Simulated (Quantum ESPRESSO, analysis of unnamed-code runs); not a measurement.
# Calculated records

### Vibrations at C_As in AlAs (F-43m) from displaced atoms (Quantum ESPRESSO)

The cell holds 64 atoms: 32 Al, 31 As and 1 C. Its edges and angles: a = 11.273 Å, b = 11.273 Å, c = 11.273 Å, α = 90.0°, β = 90.0°, γ = 90.0°. It derives from AlAs. Nearest the centre at fractional (0.375, 0.375, 0.375): C8 at 0.01 Å, Al34 at 2.01 Å, Al57 at 2.01 Å, Al12 at 2.01 Å, Al19 at 2.01 Å, As46 at 3.88 Å, As37 at 3.88 Å, As38 at 3.88 Å. The cell carries charge −1.

- method: Quantum ESPRESSO plane-wave DFT, LDA, GBRV 1.5 LDA potentials; relaxation of all atoms of a defect supercell at fixed charge in a uniform background (and 2 further levels or steps)
- program: Quantum ESPRESSO 7.5 and analysis of the unnamed code runs 0.2.0
- settings of one run: cutoff 612.256 eV, 136 bands, valence Al: 3.0, C: 4.0, As: 5.0 e, potential kinds Al: us, C: us, As: us, LDA form PZ81
- cost: 31 runs, 44 min in all on 4 MPI ranks of Arm Neoverse V1, shared host (the runs of this entry)
- notes: The cell carries charge −1 in a uniform background. The program’s warnings: negative rho. Limits: harmonic modes at zero temperature, one cell at the zone centre, and LDA’s own bond lengths, which move frequencies by a few per cent; hydrogen in a bridge or a short hydrogen bond is strongly anharmonic, and modes on the outer displaced atoms depend on the cut.
- atoms displaced: 5
- highest modes: 613 (3 modes), 404, 309 (3 modes), 303 (2 modes) cm⁻¹
- highest mode lies on: C8, share 0.83

The highest mode lies at 613 cm⁻¹, with a share of 0.83 on C8. In the relaxed cell the nearest neighbours of C8 are Al57 at 2.01 Å, Al12 at 2.01 Å and Al19 at 2.01 Å.

[Hosts, paths, dates, database ids (printed as entryN), source tags and the programs' standing remarks are cut or masked in the printed files.]
